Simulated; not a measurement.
# Phonon-limited resistivity of Y2NO2 MXene sheet, part 3 of 3

Wanted: the electron–phonon coupling λ, α²F(ω) and the phonon-limited resistivity of Y2NO2 MXene sheet, on meshes from cheap to dear.

DFT PBEsol, scalar-relativistic, plane waves, PAW.

So far. Step 5 (Phonons: q 2×2×1, k 6×6×1): Among the solved wavevectors the lowest mode, translations apart, is 88.3 cm⁻¹, so these are real on this k mesh.

## (6) Electron–phonon run: q 2×2×1, k 6×6×1, scattering 8×8×1 (continued)

Of the whole cell with its vacuum, so only the sheet resistance is a property of the layer; the means are those of the plane. Resistivity, by row:

```
T (K)  ρ_xx (μΩ cm)    ρ_yy  ρ_zz  ρ by Ziman's lowest order, mean  ρ by relaxation times, mean  within 2 % of the coarser mesh
   20        0.1467  0.1467     -                           0.2759                       0.3292                              no
   50         4.354   4.354     -                             6.14                        5.435                              no
   77         15.47   15.47     -                            19.27                        16.73                              no
  100         30.12   30.12     -                            35.45                        30.85                              no
  150         73.17   73.17     -                            80.45                        71.99                              no
  200         122.6   122.6     -                            130.7                        119.8                              no
  300         222.4   222.4     -                            233.1                        217.1                              no
  400         320.8   320.8     -                            338.2                        313.6                              no
  600         527.4   527.4     -                              581                        517.2                              no
  800         760.2   760.2     -                            891.2                        747.1                              no
```

The cell's resistivity over its height. The sheet resistance, along x by temperature:

```
temperature (K)  sheet resistance, along x (Ω/square)
             20                                 0.450
             50                                  13.3
             77                                  47.5
            100                                  92.4
            150                                   224
            200                                   376
            300                                   682
            400                                   984
            600                                  1618
            800                                  2332
```

Some points of the scattering mesh along the symmetry lines, up to three branches each (those of largest λ), at most 39 rows; the frequencies are those of the scattering step, which can differ from the solved and plainly interpolated ones; single rows converge slowly. Mode couplings:

```
   q1    q2  q3  branch  ħω (meV)     λ_q  half width (meV)
 0.25     0   0       1      7.15  0.0426            0.0131
 0.25     0   0       5     20.73  0.0385            0.0998
 0.25     0   0       8     37.84   0.122              1.06
0.375     0   0       1     11.44  0.0442            0.0349
0.375     0   0       5     22.97  0.0419             0.133
0.375     0   0       7     37.11  0.0295             0.245
0.375  0.25   0       3     19.74  0.0344            0.0809
0.375  0.25   0       4     19.95  0.0173            0.0415
0.375  0.25   0       5     22.21  0.0194            0.0578
 0.25  0.25   0       5     21.58  0.0278            0.0781
 0.25  0.25   0       7     37.77   0.039             0.335
 0.25  0.25   0      13     55.56  0.0297             0.553
```

The Eliashberg function α²F has structure finer than the step of the table below, so its rows give means over 2.5 meV, whole bins alone (the curve runs from 0.263 to 67.0 meV). Peaks (meV: height): α²F 22.85: 0.308, 37.56: 1.35, 42.29: 0.262, 52.80: 0.229; O 37.56: 0.142, 42.29: 0.115, 52.80: 0.190, 60.15: 0.131; Y 14.45: 0.0564, 17.60: 0.0908, 22.85: 0.244, 37.56: 0.123; N 37.56: 1.09.

The Eliashberg function α²F by phonon energy; means over each step:

```
phonon energy (meV)      α²F        O        Y        N
                2.5  0.00167   2.3e-4  0.00137   9.0e-5
                5.0  0.00544   7.1e-4  0.00447   2.7e-4
                7.5   0.0101  0.00126  0.00852   3.9e-4
               10.0   0.0172  0.00185   0.0149   5.0e-4
               12.5   0.0348  0.00355   0.0307   5.6e-4
               15.0   0.0475  0.00610   0.0408   5.9e-4
               17.5   0.0551  0.00775   0.0469   3.9e-4
               20.0   0.0600  0.00879   0.0502  0.00108
               22.5    0.149   0.0268    0.118  0.00376
               25.0  0.00845  0.00132  0.00676   3.7e-4
               27.5        0        0        0        0
               30.0        0        0        0        0
               32.5        0        0        0        0
               35.0        0        0        0        0
               37.5    0.609   0.0643   0.0562    0.489
               40.0   4.7e-5   2.1e-5   8.8e-6   1.7e-5
               42.5   0.0852   0.0354   0.0172   0.0326
               45.0   0.0431   0.0234  0.00587   0.0138
               47.5   0.0826   0.0483  0.00700   0.0272
               50.0   0.0426   0.0266  0.00364   0.0124
               52.5    0.137    0.113   0.0164  0.00718
               55.0   0.0862   0.0721  0.00807  0.00603
               57.5   0.0799   0.0676  0.00632  0.00600
               60.0    0.107   0.0966  0.00475  0.00557
               62.5   0.0397   0.0333  0.00132  0.00509
               65.0   0.0241   0.0199   5.2e-4  0.00384
```

λ by element:

```
share in the modes' patterns        λ
                           O   0.0757
                           Y   0.1139
                           N  0.08021
```

λ by pair of elements:

```
motions of the sites of        λ
                    O-O   0.1012
                    O-Y  -0.1329
                    O-N  0.02822
                    Y-Y   0.2407
                    Y-N   -0.134
                    N-N   0.1665
```

Largest shares of lambda; single rows converge slowly. Strongest modes:

```
   q1     q2  q3  star  branch  ħω (meV)      λ_q  half width (meV)
0.125   0.25   0    12       8     37.79  0.07025            0.6043
    0  0.125   0     6       8     37.49   0.1259             1.066
    0   0.25   0     6       8     37.84   0.1224             1.056
0.125  0.125   0     6       8     38.04   0.1013            0.8834
0.125  0.375   0    12       5     22.81  0.04919            0.1543
0.125  0.375   0    12       7     37.15  0.04292             0.357
0.125   0.25   0    12       1     9.797  0.02599           0.01503
    0  0.125   0     6       1     3.054  0.05179          0.002912
```

300 K. Cumulative share of the conductivity, along x against mean free path:

```
mean free path (nm)  cumulative share of the conductivity, along x
              0.562                                        0.00293
              0.631                                        0.00323
              0.708                                        0.00361
              0.794                                        0.00377
              0.891                                        0.00398
                  1                                         0.0046
               1.12                                        0.00513
               1.26                                        0.00609
               1.41                                        0.00815
               1.58                                         0.0132
               1.78                                         0.0284
               2.00                                         0.0628
               2.24                                          0.145
               2.51                                          0.297
               2.82                                          0.346
               3.16                                          0.363
               3.55                                          0.407
               3.98                                          0.547
               4.47                                          0.843
               5.01                                          0.999
```

Resistivity by mesh:

```
 mesh  T (K)  mean rho (μΩ cm)
8x8x1     20            0.1467
8x8x1    300             222.4
8x8x1    800             760.2
4x4x1     20            0.2074
4x4x1    300             327.1
4x4x1    800              1090
```

Harmonic. Thermo, by row:

```
T (K)  F_vib (meV/atom)  S (J/mol-atom/K)  C_V (J/mol-atom/K)
    0             54.05                 0                   0
   50             53.77             1.764                3.67
  100             51.77             6.072                9.26
  150             47.42             10.74                13.9
  200             40.67             15.22               17.17
  250             31.71              19.3               19.33
  300             20.74             22.96               20.76
  350              7.97             26.24               21.72
  400              -6.4             29.19                22.4
  450            -22.23             31.86               22.89
  500            -39.38             34.29               23.25
  550            -57.73             36.52               23.53
  600             -77.2             38.57               23.74
  650            -97.69             40.48               23.91
  700            -119.1             42.26               24.05
  750            -141.5             43.92               24.16
  800            -164.6             45.48               24.25
  850            -188.6             46.95               24.32
  900            -213.3             48.35               24.39
  950            -238.7             49.67               24.44
 1000            -264.8             50.92               24.49
```

The modes has structure finer than the step of the table below, so its rows give means over 20 cm⁻¹, whole bins alone (the curve runs from -10 to 568 cm⁻¹). Peaks (cm⁻¹: height): N 302.5: 0.115, 342.5: 0.0193; O 186.2: 0.0127, 302.5: 0.0129, 368.0: 0.0346, 426.1: 0.0714, 487.9: 0.0439; Y 117.2: 0.0773, 146.3: 0.0402, 182.6: 0.0611, 302.5: 0.0116, 342.5: 0.0109, 426.1: 0.00998.

Phonopy on the run's constants, 19x19x1 mesh, Gaussian sigma 4.1 cm⁻¹. Modes against wavenumber; means over each step; values in 1/cm⁻¹/cell:

```
wavenumber (cm⁻¹)        N        O        Y
                0   5.8e-5   1.4e-4   7.4e-4
               20   2.4e-4   5.9e-4  0.00335
               40   3.9e-4  0.00100  0.00604
               60   4.3e-4  0.00128  0.00852
               80   4.3e-4  0.00175   0.0135
              100   4.8e-4  0.00399   0.0345
              120   7.5e-4  0.00806   0.0603
              140   2.3e-4  0.00491   0.0345
              160   7.2e-4  0.00546   0.0326
              180  0.00182  0.00927   0.0476
              200   6.9e-4  0.00259   0.0130
              220        0   4.2e-7   2.6e-6
              240        0        0        0
              260        0        0        0
              280  0.00156   1.1e-4   1.3e-4
              300   0.0742  0.00788  0.00737
              320  0.00710  0.00103   9.7e-4
              340   0.0135   0.0144  0.00740
              360   0.0141   0.0243  0.00820
              380   0.0129   0.0242  0.00397
              400  0.00475  0.00997  0.00141
              420  0.00353   0.0435  0.00608
              440  0.00249   0.0446  0.00537
              460  0.00270   0.0210  0.00178
              480  0.00162   0.0312  0.00150
              500  0.00217   0.0223   7.5e-4
              520  0.00202   0.0109   2.8e-4
              540  0.00114  0.00553   9.9e-5
```

By its own test the run is not converged in the mesh. λ = 0.270 and 682 Ω per square at 300 K. The run's own test puts 47 % between its two finest meshes on the component of the resistivity at 300 K that moves most, so it is not converged. By the run's own test λ moves by 16 % between its two finest scattering meshes.

## (7) Resistivity: q 3×3×1, k 9×9×1, scattering 12×12×1

The next rung changes the q mesh, which sets the reach of the force constants and couplings; the k mesh of the density and its response; the scattering mesh, which samples the Fermi surface.

input.yaml

```yaml
crystal:
  lattice:
    - [3.5093495386, 0.0, 0.0]
    - [-1.7546747693, 3.0391858512, 0.0]
    - [0.0, 0.0, 32.599999888]
  atoms:
    - { symbol: O, position: [0.0, 0.0, 0.19732837] }
    - { symbol: "Y", position: [0.3333333333, 0.6666666667, 0.2205710965] }
    - { symbol: "N", position: [0.6666666667, 0.3333333333, 0.2668711666] }
    - { symbol: "Y", position: [0.0, 0.0, 0.3131712366] }
    - { symbol: O, position: [0.3333333333, 0.6666666667, 0.3364139631] }
  periodic: [true, true, false]
kpoints:
  mp_grid: { grid: [9, 9, 1] }
hamiltonian:
  xc: pbesol
scf:
  occupations: { method: methfessel_paxton, width: 0.2 }
output:
  eigenvalues: true
phonons:
  method: dfpt
  qmesh: [3, 3, 1]
  temperatures: { t_max: 1000, t_step: 50 }
  qpath:
    path:
      - [0.0, 0.0, 0.0]
      - [0.5, 0.0, 0.0]
      - [0.33333333, 0.33333333, 0.0]
      - [0.0, 0.0, 0.0]
    npoints: 10
  electrical_resistivity:
    mesh: [12, 12, 1]
    temperatures: [20.0, 50.0, 77.0, 100.0, 150.0, 200.0, 300.0, 400.0, 600.0, 800.0]
  superconductivity: { mesh: [12, 12, 1] }
```

On the command line:

```
$ dft run input.yaml --threads 4 --pin off --max-ram 16384MiB --backend cpu --events-out ev --progress --plain --runs-dir out
```

Numbers of over 12 decimals in the logs are rounded to 6 here.

Log:

```text
[the first part of the log is left out]
  E_xc         = -551.193537
  E_vxc        = -662.567257  (∫ρ·V_xc dr)
  E_paw        = -5973.103643  (= ΣΔE_a)
  E_vpaw       = -198.686976  (= ΣTr[D̂ρ^β])
  E_aug_tail   = 0.004951  (compensation charges beyond the density's cutoff)
  E_ewald      = 37202.944439
  E_core_change = 0.396220  (= ΣΔE_core)
  E_smearing   = 0.006852  (= −TS)
  E_closure    = -0.000000  (closes the sum)
  Σ components = -9097.010401   (vs F -9097.010401, Δ=0.00e0)
--- Band table (eV; the first three rows and the last of 12) ---
  k-point 0: bands = ["-46.1273", "-46.0937", "-26.7666", "-26.4168", "-25.9609", "-25.9609", "-25.9370", "-25.9370", "-22.1967", "-22.0326", "-17.7572", "-9.1438", "-9.1438", "-9.1134", "-8.7755", "-8.7755", "-8.2475", "-6.7383", "-6.0979", "-6.0979", "-1.8545 (-1.8545°)", "-1.0577", "-1.0473", "-1.0473", "-0.8382"]
  k-point 1: bands = ["-46.1166", "-46.0849", "-26.7303", "-26.4796", "-26.1393", "-26.0551", "-25.9881", "-25.9544", "-22.0173", "-21.9073", "-17.7878", "-9.2962", "-9.0327", "-9.0191", "-8.6747", "-8.6167", "-8.2011", "-6.6060", "-6.4764", "-6.2386", "-1.8041", "-0.9813", "-0.9562", "-0.7881", "-0.7351"]
  k-point 2: bands = ["-46.0891", "-46.0625", "-26.7548", "-26.7083", "-26.4868", "-26.1409", "-26.0522", "-26.0017", "-21.6779", "-21.6574", "-17.8086", "-9.4239", "-8.7908", "-8.7072", "-8.4837", "-8.4268", "-8.1173", "-7.1209", "-6.5228", "-6.4196", "-1.9465", "-0.7769 (-0.7769°)", "-0.5539 (-0.5539°)", "-0.2922", "-0.2223"]
  k-point 11: bands = ["-46.0153", "-46.0153", "-27.2151", "-27.2151", "-26.5743", "-26.4054", "-26.2021", "-26.2021", "-21.1498", "-21.1498", "-17.6882", "-8.7034", "-8.7034", "-8.2380", "-8.2277", "-7.9559", "-7.9559", "-7.5085", "-6.9329", "-6.9329", "-1.5792", "-0.6161", "-0.6161", "-0.5417", "0.9845"]
  ° read free of the cell's end (the report's vacuum.weakly_bound_levels)
--- Phonons (Γ-DFPT): 10 representative perturbations + reference (Σ response iterations 53) ---
  ASR residual: 3.745e-5 → 0.000e0 eV/Å²; symmetrization residual: 6.496e-7 eV/Å²
  The last average, over the group as it would stand without the narrowing to the FFT grids, took up to 9.874e-8 eV/Å² of the zone centre's force constants
  ASR residual per site (eV/Å²): 3.75e-5 2.01e-6 2.82e-5 1.81e-6 3.74e-5
  Γ frequencies (cm⁻¹): 0.00 0.00 0.00 86.31 86.31 136.92 304.49 304.49 348.48 400.78 414.75 414.75 444.84 444.84 450.27
--- Phonons (arbitrary-q DFPT): 3 irreducible q on the 3×3×1 mesh ---
  q = [0.0000, 0.0000, 0.0000] (star 1, of the zone-centre solve; hermiticity 1.23e-7, symmetrization 4.58e-13, taken by the last average 9.32e-9): -0.00 0.00 0.00 86.31 86.31 136.92 304.49 304.49 348.48 400.78 414.75 414.75 444.84 444.84 450.27
  q = [0.0000, 0.3333, 0.0000] (star 6, 15 solved perturbations on 45 of 81 k-point pairs; hermiticity 4.57e-8, symmetrization 5.10e-9, taken by the last average 5.51e-9): 86.92 108.82 123.70 130.76 173.67 185.65 283.21 295.17 328.80 373.01 381.03 418.49 427.21 492.70 527.52
  q = [0.3333, 0.3333, 0.0000] (star 2, 10 solved perturbations in 320 linear systems a pass and spin channel, the states on 45 of 81 k-point pairs; hermiticity 1.33e-5, symmetrization 5.53e-6, taken by the last average 6.31e-7): 119.69 119.69 157.43 157.43 188.19 190.29 301.54 301.54 356.86 356.86 370.61 435.13 435.78 508.02 508.02
  sum rule: each row above includes the acoustic sum rule's correction from the zone centre's row sums; it moved no ω² by more than (0.80 cm⁻¹)²
  mesh force constants: q→R imaginary residual 0.00e0; ASR residual 3.745e-5 → 0.000e0 eV/Å²; symmetrization residual 2.132e-14 eV/Å²
  interpolated dispersion: 31 rows × 15 modes
  density of states and harmonic sums: on the 21×21×1 q-mesh, interpolated from the force constants of a 3×3×1 supercell (no non-analytic term)
  largest difference from the sums on the solved wave vectors: F 7.64e-2 eV, S 1.02e-4 and C_V 2.58e-5 eV/K
  zero-point energy: 0.268450 eV/cell   skipped modes (ω ≤ 0): 5, of them read as no rigid motion or as one in doubt: 2 (2.721e-2 modes/cell left out, lowest -6.83 cm⁻¹)   left out of the sums: 2.27e-3 of the cell's modes: C_V's classical limit lies that fraction below 3 k_B per atom; for a crystal, a wire or a layer, F and S can be off by more, and a phonons.interpolated_qmesh denser along its periods is the remedy for the sampling
Error: electrical resistivity: the phonon self-energy gives or leaves a mode of imaginary frequency on the scattering mesh, on its own coarse k mesh or nearer the zone's centre than that mesh's first points: phonons.electron_occupations: off takes the phonons by Fourier interpolation alone, which works only if that leaves every mode real on the scattering mesh; apart from that, the mode of lowest frequency at the wavevector [0.0000, 0.0833, 0.0000] is imaginary, -3.31 cm⁻¹ (written negative): every mode at the wavevectors of the force constants' own supercell is real, and this one is interpolated between them; [rest of the remark cut]
The harmonic force constants that this run solved are whole in <dir>
```

The job ended after 7.2 min (4 threads of Arm Neoverse V1, shared host; peak memory 5.2 GiB).

The run ended with an error.

The program's message: “electrical resistivity: the phonon self-energy gives or leaves a mode of imaginary frequency on the scattering mesh, on its own coarse k mesh or nearer the zone's centre than that mesh's first points: …”

The self-energy step leaves a mode imaginary somewhere between the solved wavevectors, and the run stops; that can be an artefact of the interpolation at long waves.

## (8) Outcome

| Item | Value |
| --- | --- |
| run | PBEsol, q 2×2×1, k 6×6×1, scattering 8×8×1 |
| coupling constant λ | 0.270 |
| log mean phonon energy ħω_log | 27.1 meV |
| states at the Fermi level | 1.92 states/eV/spin/cell |
| sheet resistance at 300 K | 682 Ω per square |
| change between its two finest scattering meshes | λ 16 %, resistivity at 300 K 47 % |
| time of that run | 2 min |

**Reading.** On the last rung that gave a resistivity at the base settings (q 2×2×1, k 6×6×1, scattering 8×8×1), Y2NO2 MXene sheet has λ = 0.27 and a phonon-limited sheet resistance of 682 Ω per square at 300 K. Twice the integral of α²F/ω over this curve gives λ = 0.27, half of it from below 37.6 meV. The coupling is weak (λ = 0.27), so phonons raise the electrons' mass at the Fermi surface by about 27 %, if this value holds on finer meshes. A finer rung stopped at an imaginary mode of its scattering step, so the stability of the lattice, and with it these numbers, is not settled. By the run's own test λ moves by 16 % between the two scattering meshes. Values of ρ(T) under 50 K rest on the softest modes, mostly interpolated ones, and are the least sure of the table. The high-temperature form ρ = 2π k_B T λ_tr/(ħ ε₀ ω_p²) gives 245 μΩ cm along x at 300 K, against 222 from the Boltzmann equation. Ziman's lowest order at 300 K, 233, lies between: the step down to it comes mostly from the finite phonon energies, and the full solution lies lower still, since it lets the current shift to the states that scatter least. By their share in the modes' patterns, Y atoms take 42 % of λ. The three lowest branches give 20 % of λ. By the run's own test, which takes the component that moves most, the resistivity at 300 K moves by 47 % between its two finest scattering meshes, so it is not converged. In the run quoted no mode is imaginary at the wavevectors of the 2×2×1 mesh; another run of the session found or stopped at an imaginary mode. Only scattering by harmonic phonons counts; impurities, grain boundaries and thermal expansion are left out. The resistivity belongs to the whole cell, vacuum included; the sheet resistance is the quantity that does not depend on the vacuum. The phonon runs are not spin-polarised. The c of the given cell is the typed one; the program laid its own vacuum and ran the layer in a cell 32.6 Å high. The structure was built by hand as an ordered model, and its stability against other phases was not tested.

[Logs are printed without paths, hosts, clocks, repeated set-up lines and the standing remarks that a program may print on its own settings, such as how far it seeks lower states.]

[Hosts, paths, dates, database ids (printed as entryN), source tags and the programs' standing remarks are cut or masked in the printed files.]
